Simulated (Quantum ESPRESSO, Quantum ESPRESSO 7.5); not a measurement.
## 1T-GeS2, 1 layer: vacuum convergence

Wanted: the cheapest sound input for 1T-GeS2, 1 layer, from a series that sets result against time.

Main program and level: Quantum ESPRESSO 7.5; plane-wave DFT, PBE, SG15 norm-conserving pseudopotentials.

## Step 1: Set-up

The cell holds 3 atoms: 2 S and 1 Ge. Cell: a = 3.450 Å, b = 3.450 Å, c = 25.789 Å, α = 90.0°, β = 90.0°, γ = 120.0°. It derives from GeS2. Vacuum lies along c.

This sheet is a model structure: its symmetry is held, and its stability is not tested here.

## Step 2: Ground state: 24 Å of vacuum

The first run is the reference of the series.

File c0.in:

```
&control
  prefix = 'c0'
  outdir = './out'
  pseudo_dir = './pseudo'
  calculation = 'scf'
  tprnfor = .true.
/
&system
  ibrav = 0
  nat = 3
  ntyp = 2
  ecutwfc = 60
  ecutrho = 240
  occupations = 'smearing'
  smearing = 'fd'
  degauss = 0.004
/
&electrons
  conv_thr = 1e-07
  mixing_beta = 0.4
  electron_maxstep = 120
  mixing_mode = 'local-TF'
/
ATOMIC_SPECIES
  S   32.0600  S_ONCV_PBE-1.2.upf
  Ge  72.6300  Ge_ONCV_PBE-1.2.upf
CELL_PARAMETERS angstrom
  3.45000000000000 0.00000000000000 0.00000000000000
  -1.72500000000000 2.98778764305631 0.00000000000000
  0.00000000000000 0.00000000000000 25.78885438199983
ATOMIC_POSITIONS crystal
  S   0.666666666667 0.333333333333 0.465317296466
  Ge  0.000000000000 0.000000000000 0.500000000000
  S   0.333333333333 0.666666666667 0.534682703534
K_POINTS automatic
  12 12 1 0 0 0
```

On the command line:

```sh
$ OMP_NUM_THREADS=1 mpirun -n 4 pw.x -nk 4 -in c0.in > c0.out
```

Output:

```text
Program PWSCF v.7.5 starts
[citation notice left out]

     Parallel version (MPI & OpenMP), running on       4 processor cores
     Number of MPI processes:                 4
     Threads/MPI process:                     1

     MPI processes distributed on     1 nodes
[...]
Current dimensions of program PWSCF are:
     Max number of different atomic species (ntypx) = 10
     Max number of k-points (npk) =  40000
     Max angular momentum in pseudopotentials (lmaxx) =  4
     Message from routine setup:
     using ibrav=0 with symmetry is DISCOURAGED, use correct ibrav instead

     K-points division:     npool     =       4
     Subspace diagonalization in iterative solution of the eigenvalue problem:
     a serial algorithm will be used

     G-vector sticks info
     --------------------
     sticks:   dense  smooth     PW     G-vecs:    dense   smooth      PW
     Sum         703     703    199               112471   112471   17837

     Using Slab Decomposition

     bravais-lattice index     =            0
     lattice parameter (alat)  =       6.5196  a.u.
     unit-cell volume          =    1793.8969 (a.u.)^3
     number of atoms/cell      =            3
     number of atomic types    =            2
     number of electrons       =        26.00
     number of Kohn-Sham states=           17
     kinetic-energy cutoff     =      60.0000  Ry
     charge density cutoff     =     240.0000  Ry
     scf convergence threshold =      1.0E-07
     mixing beta               =       0.4000
     number of iterations used =            8  local-TF  mixing
     Exchange-correlation= PBE
                           (   1   4   3   4   0   0   0)

     celldm(1)=   6.519555  celldm(2)=   0.000000  celldm(3)=   0.000000
     celldm(4)=   0.000000  celldm(5)=   0.000000  celldm(6)=   0.000000

     crystal axes: (cart. coord. in units of alat)
               a(1) = (   1.000000   0.000000   0.000000 )
               a(2) = (  -0.500000   0.866025   0.000000 )
               a(3) = (   0.000000   0.000000   7.475030 )

     reciprocal axes: (cart. coord. in units 2 pi/alat)
               b(1) = (  1.000000  0.577350 -0.000000 )
               b(2) = (  0.000000  1.154701  0.000000 )
               b(3) = (  0.000000 -0.000000  0.133779 )

     PseudoPot. # 1 for S  read from file:
     ./pseudo/S_ONCV_PBE-1.2.upf
     Pseudo is Norm-conserving, Zval =  6.0
     Generated using ONCVPSP code by D. R. Hamann
     Using radial grid of  602 points,  4 beta functions with:
                l(1) =   0
                l(2) =   0
                l(3) =   1
                l(4) =   1

     PseudoPot. # 2 for Ge read from file:
     ./pseudo/Ge_ONCV_PBE-1.2.upf
     Pseudo is Norm-conserving, Zval = 14.0
     Generated using ONCVPSP code by D. R. Hamann
     Using radial grid of  602 points,  6 beta functions with:
                l(1) =   0
                l(2) =   0
                l(3) =   1
                l(4) =   1
                l(5) =   2
                l(6) =   2

     atomic species   valence    mass     pseudopotential
     S                 6.00    32.06000     S ( 1.00)
     Ge               14.00    72.63000     Ge( 1.00)

     12 Sym. Ops., with inversion, found

   Cartesian axes

     site n.     atom                  positions (alat units)
         1        S      tau(   1) = (   0.5000000   0.2886751   3.4782609  )
         2        Ge     tau(   2) = (   0.0000000   0.0000000   3.7375151  )
         3        S      tau(   3) = (  -0.0000000   0.5773503   3.9967694  )

     number of k points=    19  Fermi-Dirac smearing, width (Ry)=  0.0040
                       cart. coord. in units 2pi/alat
        k(    1) = (   0.0000000   0.0000000   0.0000000), wk =   0.0138889
        k(    2) = (   0.0000000   0.0962250   0.0000000), wk =   0.0833333
        k(    3) = (   0.0000000   0.1924501   0.0000000), wk =   0.0833333
        k(    4) = (   0.0000000   0.2886751   0.0000000), wk =   0.0833333
        k(    5) = (   0.0000000   0.3849002   0.0000000), wk =   0.0833333
        k(    6) = (   0.0000000   0.4811252   0.0000000), wk =   0.0833333
        k(    7) = (   0.0000000  -0.5773503   0.0000000), wk =   0.0416667
        k(    8) = (   0.0833333   0.1443376   0.0000000), wk =   0.0833333
        k(    9) = (   0.0833333   0.2405626   0.0000000), wk =   0.1666667
        k(   10) = (   0.0833333   0.3367877   0.0000000), wk =   0.1666667
[...]
k(   19) = (   0.3333333   0.5773503   0.0000000), wk =   0.0277778

     Dense  grid:   112471 G-vectors     FFT dimensions: (  36,  36, 243)

     Estimated max dynamical RAM per process >     152.27 MB

     Estimated total dynamical RAM >     526.69 MB

     Initial potential from superposition of free atoms

     starting charge      25.9255, renormalised to      26.0000

     negative rho (up, down):  1.573E-04 0.000E+00
     Starting wfcs are random

     total cpu time spent up to now is        0.8 secs

     per-process dynamical memory:    89.6 Mb

     Self-consistent Calculation

     iteration #  1     ecut=    60.00 Ry     beta= 0.40
     Davidson diagonalization with overlap
     ethr =  1.00E-02,  avg # of iterations = 13.5

     Threshold (ethr) on eigenvalues was too large:
     Diagonalizing with lowered threshold

     Davidson diagonalization with overlap
     ethr =  4.97E-04,  avg # of iterations =  3.5

     negative rho (up, down):  4.194E-06 0.000E+00

     total cpu time spent up to now is        9.0 secs

     total energy              =    -182.28886876 Ry
     estimated scf accuracy    <       0.12370972 Ry

     iteration #  2     ecut=    60.00 Ry     beta= 0.40
[...]
negative rho (up, down):  2.318E-06 0.000E+00

[...]
total energy              =    -182.26463865 Ry
     estimated scf accuracy    <       0.05591384 Ry

     iteration #  3     ecut=    60.00 Ry     beta= 0.40
[...]
total energy              =    -182.27564232 Ry
     estimated scf accuracy    <       0.00077359 Ry

     iteration #  4     ecut=    60.00 Ry     beta= 0.40
[...]
c_bands:  1 eigenvalues not converged
[...]
total energy              =    -182.27596771 Ry
     estimated scf accuracy    <       0.00023968 Ry

     iteration #  5     ecut=    60.00 Ry     beta= 0.40
[...]
total energy              =    -182.27598003 Ry
     estimated scf accuracy    <       0.00006077 Ry

     iteration #  6     ecut=    60.00 Ry     beta= 0.40
[...]
total energy              =    -182.27598350 Ry
     estimated scf accuracy    <       0.00001704 Ry

     iteration #  7     ecut=    60.00 Ry     beta= 0.40
[...]
total energy              =    -182.27598614 Ry
     estimated scf accuracy    <       0.00000608 Ry

     iteration #  8     ecut=    60.00 Ry     beta= 0.40
[...]
total energy              =    -182.27598703 Ry
     estimated scf accuracy    <       0.00000797 Ry

     iteration #  9     ecut=    60.00 Ry     beta= 0.40
[...]
negative rho (up, down):  1.751E-05 0.000E+00

[...]
total energy              =    -182.27598947 Ry
     estimated scf accuracy    <       0.00000134 Ry

     iteration # 10     ecut=    60.00 Ry     beta= 0.40
[...]
negative rho (up, down):  1.036E-05 0.000E+00

[...]
total energy              =    -182.27599055 Ry
     estimated scf accuracy    <       0.00000091 Ry

     iteration # 11     ecut=    60.00 Ry     beta= 0.40
[...]
negative rho (up, down):  3.029E-06 0.000E+00

[...]
total energy              =    -182.27599099 Ry
     estimated scf accuracy    <       0.00000019 Ry

     iteration # 12     ecut=    60.00 Ry     beta= 0.40
[...]
End of self-consistent calculation

          k = 0.0000 0.0000 0.0000 ( 13945 PWs)   bands (ev):

   -28.1081 -28.1081 -27.9494 -27.9282 -27.9282 -20.6144 -15.1436  -7.1349
    -5.8581  -5.8581  -5.6327  -5.6327  -3.6258  -1.5259   0.1482   1.7061
     1.7061

          k = 0.0000 0.0962 0.0000 ( 13972 PWs)   bands (ev):

   -28.1106 -28.1052 -27.9461 -27.9295 -27.9281 -20.5141 -15.0935  -7.4835
    -6.8411  -6.6647  -5.4793  -4.8516  -3.1805  -0.9283   0.3457   1.4775
     1.7862

          k = 0.0000 0.1925 0.0000 ( 14010 PWs)   bands (ev):

   -28.1178 -28.0974 -27.9376 -27.9322 -27.9279 -20.2134 -14.9734  -9.0563
    -7.4939  -7.1592  -5.7532  -4.1432  -2.8177  -0.3409   0.7822   2.0774
     2.1480

          k = 0.0000 0.2887 0.0000 ( 14046 PWs)   bands (ev):

   -28.1283 -28.0870 -27.9391 -27.9273 -27.9228 -19.7151 -14.9038 -10.5717
    -8.1839  -7.6369  -5.7621  -3.7205  -3.1131  -0.4629   1.3703   2.9566
     3.0673

          k = 0.0000 0.3849 0.0000 ( 14072 PWs)   bands (ev):

   -28.1393 -28.0768 -27.9438 -27.9262 -27.9098 -19.0301 -15.1568 -11.5478
    -8.6974  -8.2565  -5.5185  -3.7312  -3.5506  -0.6956   1.9675   3.6852
     4.1432

          k = 0.0000 0.4811 0.0000 ( 14092 PWs)   bands (ev):

   -28.1476 -28.0697 -27.9473 -27.9252 -27.9003 -18.2017 -15.8922 -11.8380
    -9.0130  -8.7959  -5.1734  -4.3166  -3.5110  -0.8897   2.2711   4.1143
     5.2040

[...]
the Fermi energy is    -2.0767 ev

!    total energy              =    -182.27599105 Ry
     estimated scf accuracy    <          8.6E-09 Ry
     smearing contrib. (-TS)   =      -0.00000006 Ry
     internal energy E=F+TS    =    -182.27599099 Ry

     The total energy is F=E-TS. E is the sum of the following terms:
     one-electron contribution =   -1538.25288550 Ry
     hartree contribution      =     770.88180251 Ry
     xc contribution           =     -27.03262334 Ry
     ewald contribution        =     612.12771534 Ry

     convergence has been achieved in  12 iterations

     Forces acting on atoms (cartesian axes, Ry/au):

     atom    1 type  1   force =     0.00000000    0.00000000   -0.24844512
     atom    2 type  2   force =    -0.00000000    0.00000000    0.00000000
     atom    3 type  1   force =     0.00000000   -0.00000000    0.24844512

     Total force =     0.351354     Total SCF correction =     0.000141

[...]
=------------------------------------------------------------------------------=
   JOB DONE.
=------------------------------------------------------------------------------=
```

Run time: 35 s. Hardware: 4 MPI ranks of Arm Neoverse V2, shared host; peak memory 0.56 GiB.

Numbers from this step:

* free energy: -2479.9912 eV
* Fermi energy: -2.077 eV
* valence top, on the run's zero: -2.783 eV
* conduction bottom, on the run's zero: -1.526 eV
* gap by band count: 1.257 eV

The program's own clock; routines nest. Time by routine:

```csv
routine,wall time (s),calls
PWSCF,34.79,1
electrons,33.88,1
c_bands,21.22,13
cegterg,19.48,65
h_psi,16.93,326
fftw,16.27,8209
vloc_psi,15.46,326
mix_rho,8.63,13
ffts,5.73,1290
sum_band,2.86,13
v_of_rho,1.07,13
calbec,0.75,346
init_run,0.74,1
add_vuspsi,0.73,326
```

The run needed 12 iterations to bring the estimated error under 1e-07 Ry; the largest force on any atom, held or free, is 6.39 eV/Å, so this geometry is far from relaxed and its levels are not those of the real material.

## Step 3: Electrostatic potential

plot_num = 11 writes the bare and Hartree potential. It leaves out exchange and correlation, which fade slowly, so it flattens close to the surface.

File c0.pot.in:

```
&inputpp
  prefix = 'c0'
  outdir = './out'
  filplot = 'c0.pot.dat'
  plot_num = 11
/
```

On the command line:

```sh
$ OMP_NUM_THREADS=1 mpirun -n 4 pp.x -in c0.pot.in > c0.pot.out
```

Output:

```text
[banner, memory and clock lines left out]
Program POST-PROC v.7.5 starts

          URL

     ./out/c0.save/

     IMPORTANT: XC functional enforced from input :
     Exchange-correlation= PBE
                           (   1   4   3   4   0   0   0)
     Any further DFT definition will be discarded
     Please, verify this is what you really want

     Calling punch_plot, plot_num =  11
     Writing data to file  c0.pot.dat
     Message from routine chdens:
     namelist plot not found or invalid, exiting
```

Wall time 0.73 s (4 MPI ranks); peak memory 0.09 GiB.

Numbers from this step:

```
potential in the middle of the vacuum, over the valence top : 5.829 eV
```

Electrostatic potential energy of an electron; zero at the highest filled level of the SCF mesh. Table of potential energy, planar mean by z:

```
z (Å)  potential energy, planar mean (eV)
  0.0                                5.83
  0.5                                5.83
  1.0                                5.83
  1.5                                5.83
  2.0                                5.83
  2.5                                5.83
  3.0                                5.83
  3.5                                5.83
  4.0                                5.83
  4.5                                5.83
  5.0                                5.83
  5.5                                5.83
  6.0                                5.83
  6.5                                5.83
  7.0                                5.83
  7.5                                5.83
  8.0                                5.83
  8.5                                5.83
  9.0                                5.82
  9.5                                5.80
 10.0                                5.72
 10.5                                5.35
 11.0                                3.61
 11.5                               -3.81
 12.0                               -22.2
 12.5                               -11.4
 13.0                               -10.1
 13.5                               -16.2
 14.0                               -15.4
 14.5                               0.550
 15.0                                4.66
 15.5                                5.57
 16.0                                5.77
 16.5                                5.82
 17.0                                5.83
 17.5                                5.83
 18.0                                5.83
 18.5                                5.83
 19.0                                5.83
 19.5                                5.83
 20.0                                5.83
 20.5                                5.83
 21.0                                5.83
 21.5                                5.83
 22.0                                5.83
 22.5                                5.83
 23.0                                5.83
 23.5                                5.83
 24.0                                5.83
 24.5                                5.83
 25.0                                5.83
 25.5                                5.83
```

Inside the slab this potential holds the local part of the pseudopotentials, which can be repulsive at the nuclei; only its value in the vacuum has a meaning of its own.

## Step 4: Ground state: 18 Å of vacuum

c2.in, as its differences from the input of step 2:

```diff
@@ -1,3 +1,3 @@
 &control
-  prefix = 'c0'
+  prefix = 'c2'
   outdir = './out'
@@ -29,7 +29,7 @@
   -1.72500000000000 2.98778764305631 0.00000000000000
-  0.00000000000000 0.00000000000000 25.78885438199983
+  0.00000000000000 0.00000000000000 19.78885438199983
 ATOMIC_POSITIONS crystal
-  S   0.666666666667 0.333333333333 0.465317296466
+  S   0.666666666667 0.333333333333 0.454801466839
   Ge  0.000000000000 0.000000000000 0.500000000000
-  S   0.333333333333 0.666666666667 0.534682703534
+  S   0.333333333333 0.666666666667 0.545198533161
 K_POINTS automatic
```

On the command line:

```sh
$ OMP_NUM_THREADS=1 mpirun -n 4 pw.x -nk 4 -in c2.in > c2.out
```

Output:

```text
[banner, memory and clock lines left out]
Program PWSCF v.7.5 starts
[...]
Message from routine setup:
[...]
number of electrons       =        26.00
     number of Kohn-Sham states=           17
     kinetic-energy cutoff     =      60.0000  Ry
     charge density cutoff     =     240.0000  Ry
[...]
number of k points=    19  Fermi-Dirac smearing, width (Ry)=  0.0040
[...]
Dense  grid:    86291 G-vectors     FFT dimensions: (  36,  36, 192)
[...]
negative rho (up, down):  1.447E-04 0.000E+00
     Starting wfcs are random
[...]
negative rho (up, down):  1.232E-08 0.000E+00
[...]
estimated scf accuracy    <       0.12357121 Ry
[...]
estimated scf accuracy    <       0.05670747 Ry
[...]
estimated scf accuracy    <       0.00077054 Ry
[...]
estimated scf accuracy    <       0.00028569 Ry
[...]
estimated scf accuracy    <       0.00008221 Ry
[...]
estimated scf accuracy    <       0.00001631 Ry
[...]
estimated scf accuracy    <       0.00000584 Ry
[...]
estimated scf accuracy    <       0.00000390 Ry
[...]
estimated scf accuracy    <       0.00000043 Ry
[...]
estimated scf accuracy    <       0.00000011 Ry
[...]
the Fermi energy is    -1.1538 ev
!    total energy              =    -182.27602725 Ry
     estimated scf accuracy    <          8.9E-09 Ry
     smearing contrib. (-TS)   =      -0.00000006 Ry
     internal energy E=F+TS    =    -182.27602719 Ry
[...]
one-electron contribution =   -1107.70143639 Ry
     hartree contribution      =     556.48862478 Ry
     xc contribution           =     -27.03268415 Ry
     ewald contribution        =     395.96946856 Ry
     convergence has been achieved in  11 iterations
[...]
Total force =     0.351383     Total SCF correction =     0.000087
[...]
```

Wall time 23 s (4 MPI ranks); peak memory 0.47 GiB; 91 s of CPU time.

Read from the output:

| Quantity | Value |
| --- | --- |
| free energy | -2479.9917 eV |
| Fermi energy | -1.154 eV |
| valence top, on the run's zero | -1.860 eV |
| conduction bottom, on the run's zero | -0.6031 eV |

The program's own clock; routines nest. Time by routine:

| routine | wall time (s) | calls |
| --- | --- | --- |
| PWSCF | 22.39 | 1 |
| electrons | 21.69 | 1 |
| c_bands | 14.61 | 12 |
| cegterg | 13.12 | 60 |
| h_psi | 11.28 | 306 |
| fftw | 10.64 | 7644 |
| vloc_psi | 10.23 | 306 |
| mix_rho | 4.43 | 12 |
| ffts | 2.66 | 1052 |
| sum_band | 1.85 | 12 |
| v_of_rho | 0.71 | 12 |
| init_run | 0.57 | 1 |
| calbec | 0.54 | 326 |
| add_vuspsi | 0.52 | 306 |

## Step 5: Potential by pp.x

File c2.pot.in:

```
&inputpp
  prefix = 'c2'
  outdir = './out'
  filplot = 'c2.pot.dat'
  plot_num = 11
/
```

On the command line:

```sh
$ OMP_NUM_THREADS=1 mpirun -n 4 pp.x -in c2.pot.in > c2.pot.out
```

Elapsed: 0.7 s, on 4 MPI ranks; peak memory 0.11 GiB.

Counted from each run's own zero (the valence top), the vacuum level differs from the first run's by +0 meV.

[end of part 1 of 2]

[Logs are printed without paths, hosts, clocks, repeated set-up lines and the standing remarks that a program may print on its own settings, such as how far it seeks lower states.]

[Hosts, paths, dates, database ids (printed as entryN), source tags and the programs' standing remarks are cut or masked in the printed files.]

[Maps of the electrostatic potential energy from the unnamed code leave out the sawtooth potential of an applied field or a dipole correction, so their vacuum need not be flat; planar profiles and work functions include it.]
